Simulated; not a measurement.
# A ladder of settings on random alloy of the bcc Mo-W line, x = 0.5 (54 atoms), part 2 of 3

One fixed geometry of random alloy of the bcc Mo-W line, x = 0.5 (54 atoms) is solved on a ladder of settings. A setting counts as converged where the r.m.s. difference of forces stays under 1 % of the r.m.s. force.

Kohn-Sham DFT, PBE, PAW (set soft_2), plane waves.

The cell: 27 Mo and 27 W. The host structure and its lattice constant were typed by rule, without a check against the phase diagram. The levels lack spin–orbit coupling.

So far. Step 3 (Functional PBEsol): Forces differ from the reference by 18 meV/Å r.m.s., 5.6 % of their size; the pressure by -8.2 GPa. Step 4 (Support functions low): Forces differ from the reference by 0.94 meV/Å r.m.s., 0.30 % of their size, well within a tolerance of 1 %; the energy by -1.1 meV/atom and the pressure by +0.029 GPa. The two runs also began from different starting densities, which bears on cycles and time.

### Step 5. Cutoff 250 eV

A lower cutoff means fewer plane waves; the question is what that does to the forces. It goes from 420 to 250 eV.

This step: Kohn-Sham DFT, PBE, PAW (set soft_2), plane waves.

The input, input.yaml:

```yaml
crystal:
  lattice:
    - [9.5175, 0.0, 0.0]
    - [0.0, 9.5175, 0.0]
    - [0.0, 0.0, 9.5175]
  atoms:
    [... the 54 atom lines of step 2 ...]
kpoints:
  mp_grid: { grid: [2, 2, 2] }
hamiltonian:
  xc: pbe
scf:
  occupations: { method: fermi_dirac, width: 0.1 }
output:
  forces: true
  stress: true
  populations: true
  dos:
    method: { smearing: { sigma: 0.1 } }
    de: 0.1
    projected: { site_lists: { Mo: [Mo], W: [W] } }
  eigenvalues: true
basis:
  ecutwfc: "250 eV"
```

Launch:

```sh
$ dft run input.yaml --threads 4 --pin off --max-ram 8192MiB --backend cpu --events-out ev --progress --plain --runs-dir out
```

Numbers of over 12 decimals in the logs are rounded to 6 here.

The log of the run:

```text
Warning: basis.ecutwfc = 250 eV is below the records' recommended 420 eV, and the density's cutoff is lower with it unless basis.ecutrho_ratio is high enough to keep the records' density cutoff: compare with a run at a higher cutoff
[...]
Crystal: 54 atoms, lattice volume = 862.122 Å³
Basis set: ecut = 250 eV, 7809 PW (Γ), exchange–correlation on 100×100×100 points (8 copies of the dense FFT grid, shifted against one another)
Bands: 454, of which v1, the nominal top of the filled ones, is band 378 counted from 1 (377 counted from 0)
Symmetry: 1 space group operations
[...]
k-points: 8
[...]
SCF iter   1: F=—  HF=-414177.204631 eV  |F-HF|=—  |Δ(HF+E_count)|=         —  Δρ=1.87e-2  dr2=1.59e0  ethr=1.77e-3  ⟨swp⟩=4.0  Hψ=12906  notcnv=0
[...]
SCF iter   7: F=-414176.790942 eV  HF=-414176.790942 eV  |F-HF|=1.12e-8  |Δ(HF+E_count)|=   3.18e-8  Δρ=1.06e-6  dr2=1.62e-8  ethr=1.32e-11  ⟨swp⟩=5.9  Hψ=10428  notcnv=0
SCF 1 converged in 7 iterations: F = -414176.790942 eV  dr2 = 1.62e-8
[...]
SCF converged after 7 iterations
Free energy (F): -414176.790942 eV
[...]
Internal energy: -414175.993199 eV  (E = F + TS)
E sigma→0 (E₀):  -414176.392070 eV
Entropy (-TS):   -0.797743 eV (-14.773 meV/atom)
Fermi energy:    21.541227 eV
[...]
--- Forces (eV/Å), atoms counted from 1 ---
  atom   1  Mo    -0.49646926     0.00597133     0.29453534
  atom   2  W      0.44325879    -0.20803892     0.64123363
  atom   3  Mo    -0.50539481     0.39483768    -0.11245311
  atom   4  W      0.04691097    -0.51374345     0.52265845
  atom   5  W      0.23176936     0.18116342    -0.55464737
  atom   6  W      0.45231618     0.10500965     0.04541424
  atom   7  W      0.09413006    -0.05102194     0.34611905
  atom   8  W     -0.49211109    -0.09042639    -0.05344658
  atom   9  Mo    -0.39272366     0.33582557    -0.17128584
  atom  10  Mo     0.20147704     0.27021234    -0.16548635
  atom  11  Mo     0.15050571     0.21298373     0.06623360
  atom  12  W      0.26367036     0.34790543    -0.09768850
  atom  13  Mo     0.51529170    -0.01686417    -0.50761748
  atom  14  Mo    -0.09519589     0.14042487     0.34876018
[...]
atom  53  W      0.11276833    -0.01376423     0.00024255
  atom  54  W      0.32765183    -0.00631455     0.49196618
  max |Σ_I F_I| component: 6.04e-6 eV/Å
--- Stress (GPa, compression-positive) ---
        0.797807       0.017775      -0.010305
        0.017775       0.721842       0.014944
       -0.010305       0.014944       0.749390
  P = ⅓ Tr σ = 0.7563 GPa (7.563 kbar)
--- Band table (eV; the first three rows and the last of 8) ---
[...]
--- Löwdin populations: 54 sites ---
  site symbol       q [e]
     0     Mo     14.0590
     1      W     13.7619
     2     Mo     14.0147
[...]
53      W     13.7562
  spilling = 0.007239 (of n_electrons = 756.000000)
```

Run time: 86 s. Hardware: 4 threads of Arm Neoverse V1, shared host; peak memory 3.8 GiB; 5.6 min of CPU time.

The program notes that the cutoff lies under the one recommended for these potentials.

Forces differ from the reference by 17 meV/Å r.m.s., 5.5 % of their size, far over a tolerance of 1 %; the energy by +498 meV/atom and the pressure by +0.67 GPa. The setting is coarser than the default on purpose.

### Step 6. RPW86 exchange with PBE correlation+rVV10

The model changes to rPW86 exchange with PBE correlation+rVV10: the semilocal functional is swapped along with the treatment of dispersion, so the differences belong to both.

This step: Kohn-Sham DFT, rPW86 exchange with PBE correlation+rVV10, PAW (set soft_2), plane waves.

input.yaml, the sections that differ from step 5:

```yaml
hamiltonian:
  xc: { exchange: rpw86, correlation: pbe }
  dispersion: rvv10
output:
  forces: true
  stress: true
  populations: true
  dos:
    method: { smearing: { sigma: 0.08 } }
    de: 0.1
    projected: { site_lists: { Mo: [Mo], W: [W] } }
  eigenvalues: true
# crystal, kpoints, scf: as in step 5
# basis: removed
```

The log of the run:

```text
[...]
Crystal: 54 atoms, lattice volume = 862.122 Å³
Basis set: ecut = 420 eV, 16831 PW (Γ), exchange–correlation on 144×144×144 points (8 copies of the dense FFT grid, shifted against one another)
Bands: 454, of which v1, the nominal top of the filled ones, is band 378 counted from 1 (377 counted from 0)
Symmetry: 1 space group operations
[...]
k-points: 8
[... 3 lines on functional and potentials left out ...]
rVV10 density: all electrons in the spheres
[...]
SCF iter   1: F=—  HF=-417000.869059 eV  |F-HF|=—  |Δ(HF+E_count)|=         —  Δρ=5.79e-3  dr2=3.89e-1  ethr=1.77e-3  ⟨swp⟩=4.4  Hψ=13263  notcnv=0
[...]
SCF iter   6: F=—  HF=-417000.794083 eV  |F-HF|=—  |Δ(HF+E_count)|=   3.71e-7  Δρ=3.43e-6  dr2=2.67e-7  ethr=6.02e-10  ⟨swp⟩=2.0  Hψ=3803  notcnv=0
SCF iter   7: F=-417000.794083 eV  HF=-417000.794083 eV  |F-HF|=1.41e-8  |Δ(HF+E_count)|=   2.63e-8  Δρ=8.34e-7  dr2=1.75e-8  ethr=1.32e-11  ⟨swp⟩=6.5  Hψ=11533  notcnv=0
SCF 1 converged in 7 iterations: F = -417000.794083 eV  dr2 = 1.75e-8
[...]
SCF converged after 7 iterations
Free energy (F): -417000.794083 eV
[...]
Internal energy: -416999.960147 eV  (E = F + TS)
E sigma→0 (E₀):  -417000.377115 eV
Entropy (-TS):   -0.833936 eV (-15.443 meV/atom)
Fermi energy:    21.706049 eV
[...]
Σ components = -417000.794083   (vs F -417000.794083, Δ=0.00e0)
--- Forces (eV/Å), atoms counted from 1 ---
  atom   1  Mo    -0.52179337    -0.00269050     0.31414296
  atom   2  W      0.45411916    -0.21144653     0.68922142
  atom   3  Mo    -0.51308661     0.40534388    -0.11370474
  atom   4  W      0.04799346    -0.54166462     0.53894970
[...]
atom  54  W      0.36566177    -0.00559094     0.52431211
  max |Σ_I F_I| component: 8.39e-6 eV/Å
--- Stress (GPa, compression-positive) ---
        5.803727       0.007092      -0.014334
        0.007092       5.735547       0.024797
       -0.014334       0.024797       5.761990
  P = ⅓ Tr σ = 5.7671 GPa (57.671 kbar)
--- Band table (eV; the first three rows and the last of 8) ---
[...]
--- Löwdin populations: 54 sites ---
  site symbol       q [e]
     0     Mo     14.0541
     1      W     13.7530
     2     Mo     14.0099
[...]
53      W     13.7476
  spilling = 0.007731 (of n_electrons = 756.000000)
```

Elapsed: 2.8 min, on 4 threads; peak memory 5.9 GiB.

The program notes that it cut back its work space to fit the memory limit.

Keys that differ from the reference: hamiltonian.dispersion = "rvv10", hamiltonian.xc removed, hamiltonian.xc.correlation = "pbe" and hamiltonian.xc.exchange = "rpw86".

Forces differ from the reference by 35 meV/Å r.m.s., 11 % of their size; the pressure by +5.7 GPa.

### Step 7. Another setting: scf.mixing.preconditioner = "none" and total_charge = -1

Changed here: scf.mixing.preconditioner = "none" and total_charge = -1.

This step: Kohn-Sham DFT, PBE, PAW (set soft_2), plane waves.

input.yaml, the sections that differ from step 6:

```yaml
hamiltonian:
  xc: pbe
scf:
  occupations: { method: fermi_dirac, width: 0.1 }
  mixing: { preconditioner: none }
total_charge: -1
# crystal, kpoints, output: as in step 6
```

The log of the run:

```text
[...]
Crystal: 54 atoms, lattice volume = 862.122 Å³
Basis set: ecut = 420 eV, 16831 PW (Γ), exchange–correlation on 128×128×128 points (8 copies of the dense FFT grid, shifted against one another)
Bands: 455, of which v1, the nominal top of the filled ones, is band 379 counted from 1 (378 counted from 0)
Symmetry: 1 space group operations
[...]
k-points: 8
[...]
SCF iter   1: F=—  HF=-414182.222951 eV  |F-HF|=—  |Δ(HF+E_count)|=         —  Δρ=4.42e-3  dr2=4.85e-1  ethr=1.77e-3  ⟨swp⟩=4.4  Hψ=13251  notcnv=0
SCF iter   2: F=—  HF=-414183.232658 eV  |F-HF|=—  |Δ(HF+E_count)|=    1.01e0  Δρ=1.56e-2  dr2=1.79e1  ethr=6.41e-5  ⟨swp⟩=2.0  Hψ=7608  notcnv=0
[...]
SCF iter  17: F=—  HF=-414182.167394 eV  |F-HF|=—  |Δ(HF+E_count)|=   7.53e-8  Δρ=6.72e-6  dr2=6.61e-7  ethr=9.99e-11  ⟨swp⟩=2.0  Hψ=4553  notcnv=0
SCF iter  18: F=-414182.167394 eV  HF=-414182.167394 eV  |F-HF|=1.78e-8  |Δ(HF+E_count)|=   1.26e-8  Δρ=4.03e-6  dr2=9.37e-8  ethr=1.32e-11  ⟨swp⟩=3.8  Hψ=10735  notcnv=0
SCF 1 converged in 18 iterations: F = -414182.167394 eV  dr2 = 9.37e-8
[...]
SCF converged after 18 iterations
Free energy (F): -414182.167394 eV
[...]
Internal energy: -414181.271963 eV  (E = F + TS)
E sigma→0 (E₀):  -414181.719678 eV
Entropy (-TS):   -0.895431 eV (-16.582 meV/atom)
Fermi energy:    21.552964 eV
[...]
Σ components = -414182.167394   (vs F -414182.167394, Δ=0.00e0)
--- Forces (eV/Å), atoms counted from 1 ---
  atom   1  Mo    -0.46633764     0.02143849     0.29258633
  atom   2  W      0.42821288    -0.20749502     0.59286942
  atom   3  Mo    -0.47686035     0.34895195    -0.10033112
  atom   4  W      0.04033187    -0.49004968     0.48179043
[...]
atom  54  W      0.29773597    -0.00877518     0.46239915
  max |Σ_I F_I| component: 2.98e-5 eV/Å
--- Stress (GPa, compression-positive) ---
       -0.629472       0.007913      -0.013334
        0.007913      -0.693823       0.022854
       -0.013334       0.022854      -0.658978
  P = ⅓ Tr σ = -0.6608 GPa (-6.608 kbar)
--- Band table (eV; the first three rows and the last of 8) ---
[...]
--- Löwdin populations: 54 sites ---
  site symbol       q [e]
     0     Mo     14.0696
     1      W     13.7722
     2     Mo     14.0272
[...]
53      W     13.7671
  spilling = 0.007751 (of n_electrons = 757.000000)
```

It took 3.9 min on 4 threads; peak memory 6.7 GiB.

Forces differ from the reference by 6.6 meV/Å r.m.s., 2.1 % of their size.

### Step 8. Cost against change

Differences are against the plane-wave reference (Kohn-Sham DFT, PBE, PAW (set soft_2), plane waves), whose r.m.s. force component is 0.316 eV/Å. Energies are set beside the reference only for runs with its functional, potentials and electron count. The program adds a Pulay correction for the finite basis to its stress, so pressure follows the cutoff otherwise than in a code without one. Times are for 4 threads of Arm Neoverse V1, shared host. The reference's time includes the DOS, ELF and grids, which some other runs skip.

```csv
run,"Δ force, r.m.s. (meV/Å)",share of r.m.s. force (%),Δ energy (meV/atom),Δ pressure (GPa),cycles,time,host memory (GiB)
reference,-,-,-,-,7,3.1 min,6.7
functional PBEsol,17.6,5.59,-,-8.18,7,2.8 min,6.7
support functions low,0.938,0.297,-1.07,0.0285,9,2.4 min,2.5
cutoff 250 eV,17.4,5.52,498,0.673,7,86 s,3.8
rPW86 exchange with PBE correlation+rVV10,35.0,11.1,-,5.68,7,2.8 min,5.9
scf.mixing.preconditioner = "none" and total_charge = -1,6.59,2.09,-,-,18,3.9 min,6.7
```

### Step 9. The reference in detail

The comparisons rest on this run, so its electronic structure is set out here.

Length of the force by element:

```csv
element,coordination,atoms,mean length of the force (eV/Å),spread,least,most
Mo,all,27,0.504,0.191,0.210,1.02
W,all,27,0.496,0.247,0.105,1.07
```

Density of states as counts of states in windows of 0.5 eV (from the Fermi level), total and the larger projections:

```csv
from (eV),to (eV),total,Mo d,W d,W s,Mo s
-10,-9,0.0,0.0,0.0,0.0,0.0
-9,-8.5,0.2,0.0,0.0,0.1,0.1
-8.5,-8,0.7,0.0,0.0,0.5,0.2
-8,-7.5,1.9,0.0,0.0,1.2,0.6
-7.5,-7,2.6,0.1,0.1,1.5,0.9
-7,-6.5,1.8,0.1,0.1,1.0,0.5
-6.5,-6,5.3,0.6,0.7,2.8,1.1
-6,-5.5,10.7,2.5,2.9,3.4,1.8
-5.5,-5,18.8,6.3,7.3,3.0,1.9
-5,-4.5,26.2,10.0,11.0,2.1,2.7
-4.5,-4,29.9,13.1,12.5,1.0,2.8
-4,-3.5,24.8,11.4,11.3,0.6,1.0
-3.5,-3,40.6,20.2,19.0,0.3,0.5
-3,-2.5,30.4,15.9,13.6,0.2,0.2
-2.5,-2,39.5,19.6,16.7,1.0,0.9
-2,-1.5,40.7,19.0,17.3,1.2,1.7
-1.5,-1,23.4,9.5,8.7,1.6,1.8
-1,-0.5,18.9,8.4,7.3,0.9,1.2
-0.5,0,6.9,3.3,3.0,0.0,0.0
0,0.5,20.1,10.4,8.0,0.3,0.3
0.5,1,20.0,11.1,8.3,0.1,0.1
```

The stored curve holds about 324 of the 756 electrons; the rest, give or take the few that broadening carries across the Fermi level, lie in deeper levels below its range.

The levels nearest the highest filled one (over half full), pooled over k-points and spins:

```csv
level less the highest filled one (eV),occupation
-0.0626,1.41
-0.0537,1.38
-0.0492,1.36
-0.0374,1.30
-0.0273,1.26
0,1.13
0.0287,0.983
0.0505,0.874
0.0668,0.795
0.0949,0.665
0.126,0.534
0.138,0.49
```

ELF in the ac plane at fractional y = 0.000, with atoms of Mo and W within 0.2 Å of it. It is the smooth field of the valence electrons, not physical close to the nuclei.

Ten even steps from '_' (0.12) to '@' (0.72), each cell a mean:
```
##@@++..----::####++@@==..==::..##**--%%++..==::..##@@
##**--::++++::--**##++::--**++::==####**::--**==::--##
__..--++++++++::..__..==++++++==::..__..--++++++==::..
--==++++==++**++==--++**++====**++==--==**++==++++++==
..--++++++++++--....::==++==++++--....::==++++++++==::
--::::==**++--::--==--::==**++--::----::::==**++--::--
%%%%==::++--..**@@@@@@==..==--::**@@@@@@==..++==::**@@
__##++__--....%%##==@@**__--....%%##==@@++__--::::%%==
++@@==..==::..##@@%%@@++..--::..##@@%%@@++..==::::####
##++::--++==::--****++::--++==::--**##++::--++++::--**
__..==++++++==::____..--++++++==::____..--++++++++--..
--==**++====++++==--==++++==++++++==--==++++==++**++==
..::==++++++++--....::==++++++++==::..::==++++++++==::
--::::==**++--::----::::==**++--::::--::::==++++--::::
@@@@==..==--::**@@@@@@--..==--..**@@@@@@==..==--..**@@
==@@**__--..::%%##==@@++__--....%%##==@@++__--::..##%%
##@@++..--::::%%@@%%@@==..==::..##@@##@@++..--::..##@@
##**::::++==::==####++::--++==::--####**::--++==::--**
__..--++++++==::____..--++++++==::____..--++++++==::..
--==++++====++++==--==++++====++++==--==++++====++++==
..::==++++++++==::..--++++++++++==::::--++++++++++==::
::::::==**++--::----::::==**++--::::::::::==**++--::::
@@@@==..====::**@@%%%%==::++==::**@@%%%%--::++--..++@@
==@@**__--::::%%==__##++__--::..%%==__##++__--::..##%%
```
Columns run along a (9.5 Å), rows up along c (9.5 Å). Atoms in or near the plane, at fractional coordinates: Mo at (0.00, 0.00), Mo at (0.00, 0.33), W at (0.00, 0.67), W at (0.33, 0.00), Mo at (0.33, 0.33), Mo at (0.34, 0.67), W at (0.67, 0.00), Mo at (0.67, 0.33), Mo at (0.67, 0.67).

[end of part 2 of 3]

[Logs are printed without paths, hosts, clocks, repeated set-up lines and the standing remarks that a program may print on its own settings, such as how far it seeks lower states.]

[Hosts, paths, dates, database ids (printed as entryN), source tags and the programs' standing remarks are cut or masked in the printed files.]
